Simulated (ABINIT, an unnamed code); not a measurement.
Records of electronic-structure calculations.

```cif
data_gebr2
_symmetry_space_group_name_H-M 'Fm-3m'
_symmetry_Int_Tables_number 225
_cell_length_a 6.7764
_cell_length_b 6.7764
_cell_length_c 6.7764
_cell_angle_alpha 90.000
_cell_angle_beta 90.000
_cell_angle_gamma 90.000
_cell_volume 311.17
loop_
_atom_site_label
_atom_site_type_symbol
_atom_site_symmetry_multiplicity
_atom_site_Wyckoff_symbol
_atom_site_fract_x
_atom_site_fract_y
_atom_site_fract_z
_atom_site_occupancy
Ge1 Ge 4 a 0.00000 0.00000 0.00000 1
Br1 Br 8 c 0.25000 0.75000 0.75000 1
_calc_subject 'Phonons of GeBr2 (Fm-3m) against volume'
_calc_method 'DFT LDA, scalar-relativistic, plane waves, HGH norm-conserving pseudopotentials'
_calc_program 'ABINIT 10.8.3'
_calc_settings_of_one_run 'cutoff 20 Ha, 6×6×6 k-mesh, nonlocal form spherical harmonics, fixed occupations, tolvrs 1.00e-10, 2×2×2 q-mesh'
_calc_notes 'The structure was built from a prototype and need not be the compound’s stable phase. The program’s warnings: Pseudopotential file pspxc: 1, not equal TO input ixc: 7 
 and ASR/=0 not allowed with q/=0 => ASR reset to 0 locally 
. The base run prints -2.3 GPa, mostly the error of a finite basis; the relaxation, with a smoothed and higher cutoff, had brought the cell to rest. An error of this size shows a cutoff that is short for these files. The most unstable solved mode lies at q = (0.5, 0.5, 0), on the zone boundary, so the distortion that it points to doubles the cell. These are harmonic frequencies at zero temperature: anharmonic shifts and linewidths and thermal expansion are left out. The HGH files keep few electrons and have no core correction, which is cheap but rough for Ge.'
_calc_space_group_after_relaxation 'Fm-3m'
_calc_volume_per_atom '25.9 Å³'
_calc_highest_optical_zone_centre_mode_no_lo_to_term '132.9 cm⁻¹'
_calc_lowest_optical_zone_centre_mode '-36.8 cm⁻¹'
_calc_highest_mode_moved_by_the_lo_to_term '167.4 cm⁻¹'
_calc_mean_high_frequency_dielectric_constant '8.32'
_calc_largest_born_charge_in_size_third_of_the_trace '4.39 e'
_calc_q_mesh '2×2×2'
_calc_lowest_mode_on_the_q_mesh_acoustic_ones_at_the_zone_centre_apart '-69.4 cm⁻¹'
_calc_bulk_modulus '45.3 GPa'
_calc_mean_grueneisen_parameter_on_the_path '2.62'
_calc_imaginary_modes_on_the_q_mesh 'yes'
```

Wall times in the study that this comes from, which may hold more runs than are used here (LDA, GeBr2, 3 atoms), on shared hosts:

| program | run | k-mesh | cutoff | q-mesh | hardware | runs | wall time |
| --- | --- | --- | --- | --- | --- | --- | --- |
| unnamed code | SCF | 4×4×4 | 1061.2 eV | – | 4 threads of AMD EPYC 9R45 (Zen 5) | 1 | 0.28 s |
| unnamed code | cell relaxation | 6×6×6 | 1061.2 eV | – | 4 threads of AMD EPYC 9R45 (Zen 5) | 1 | 1.7 s |

Each time is that of one step. Some steps read the files of earlier runs, which need not all be listed here.

[Host names and launcher messages were left out of these logs when they were recorded.]

[Logs are printed without paths, hosts, clocks, repeated set-up lines and the standing remarks that a program may print on its own settings, such as how far it seeks lower states.]

[Hosts, paths, dates, database ids (printed as entryN), source tags and the programs' standing remarks are cut or masked in the printed files.]
